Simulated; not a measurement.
# What went wrong? generalised stacking fault on (110) of a KCl-RbCl solid solution (80 atoms)

Program: an electronic-structure code. The cell: 13 Rb, 40 Cl and 27 K.

input.yaml reads:

```yaml
crystal:
  lattice:
    - [7.3394, 0.0, 0.0]
    - [0.0, 10.37948, 0.0]
    - [1.83485, 0.0, 26.0487]
  atoms:
    - { symbol: Rb, position: [0.75024, 0.00092, 0.99566] }
    - { symbol: Cl, position: [0.22457, 0.00062, 0.09925] }
    - { symbol: K, position: [0.25159, 0.99894, 0.99608] }
    - { symbol: Cl, position: [0.72647, 0.9991, 0.09992] }
    - { symbol: K, position: [0.74869, 0.49869, 0.99572] }
    - { symbol: Cl, position: [0.22666, 0.49817, 0.09923] }
    - { symbol: K, position: [0.24853, 0.49943, 0.99551] }
    - { symbol: Cl, position: [0.72815, 0.49891, 0.09929] }
    - { symbol: K, position: [0.97671, 0.25071, 0.09866] }
    - { symbol: Cl, position: [0.20152, 0.24935, 0.19882] }
    - { symbol: Rb, position: [0.47521, 0.24975, 0.0991] }
    - { symbol: Cl, position: [0.70188, 0.24953, 0.19853] }
    - { symbol: K, position: [0.95228, 0.99888, 0.19899] }
    - { symbol: Cl, position: [0.17611, 0.00132, 0.29812] }
    - { symbol: Rb, position: [0.45009, 0.00078, 0.19902] }
    - { symbol: Cl, position: [0.67573, 0.99887, 0.29884] }
    - { symbol: K, position: [0.97378, 0.74814, 0.09963] }
    - { symbol: Cl, position: [0.1992, 0.75033, 0.19914] }
    [... 56 atom lines left out ...]
    - { symbol: K, position: [0.27701, 0.24925, 0.89615] }
    - { symbol: Cl, position: [0.50016, 0.2492, 0.99604] }
    - { symbol: K, position: [0.77702, 0.74971, 0.89558] }
    - { symbol: Cl, position: [7.0e-05, 0.74949, 0.99572] }
    - { symbol: Rb, position: [0.27753, 0.75033, 0.89632] }
    - { symbol: Cl, position: [0.50337, 0.75161, 0.99571] }
kpoints:
  mp_grid: { grid: [2, 1, 1] }
hamiltonian:
  xc: pbe
scf:
  occupations: { method: fermi_dirac, width: 0.025 }
  eigensolver: { kind: { support_functions: { accuracy: normal } } }
  mixing: { beta: 0.2 }
  max_iter: 100
output:
  forces: true
```

Run with:

```
$ dft run input.yaml --threads 8 --pin off --max-ram 15872MiB --backend cpu --events-out ev --progress --plain --runs-dir out
```

The program printed:

```text
Error: YAML parse error: error: line 93 column 47: unknown variant `normal`, expected one of low, medium, high
  --> <input>:93:47
   |
91 | scf:
92 |   occupations: { method: fermi_dirac, width: 0.025 }
93 |   eigensolver: { kind: { support_functions: { accuracy: normal } } }
   |                                               ^ unknown variant `normal`, expected one of low, medium, high
94 |   mixing: { beta: 0.2 }
95 |   max_iter: 100
   |
```

Wall time 0.01 s (8 threads of Arm Neoverse V2, shared host); peak memory 0.17 GiB.

Q: Name the fault and the fix.

An unknown accuracy word: support_functions.accuracy = "normal".

The fix is to type low, medium or high.

The program refused it before any cycle.

[Logs are printed without paths, hosts, clocks, repeated set-up lines and the standing remarks that a program may print on its own settings, such as how far it seeks lower states.]

[Hosts, paths, dates, database ids (printed as entryN), source tags and the programs' standing remarks are cut or masked in the printed files.]
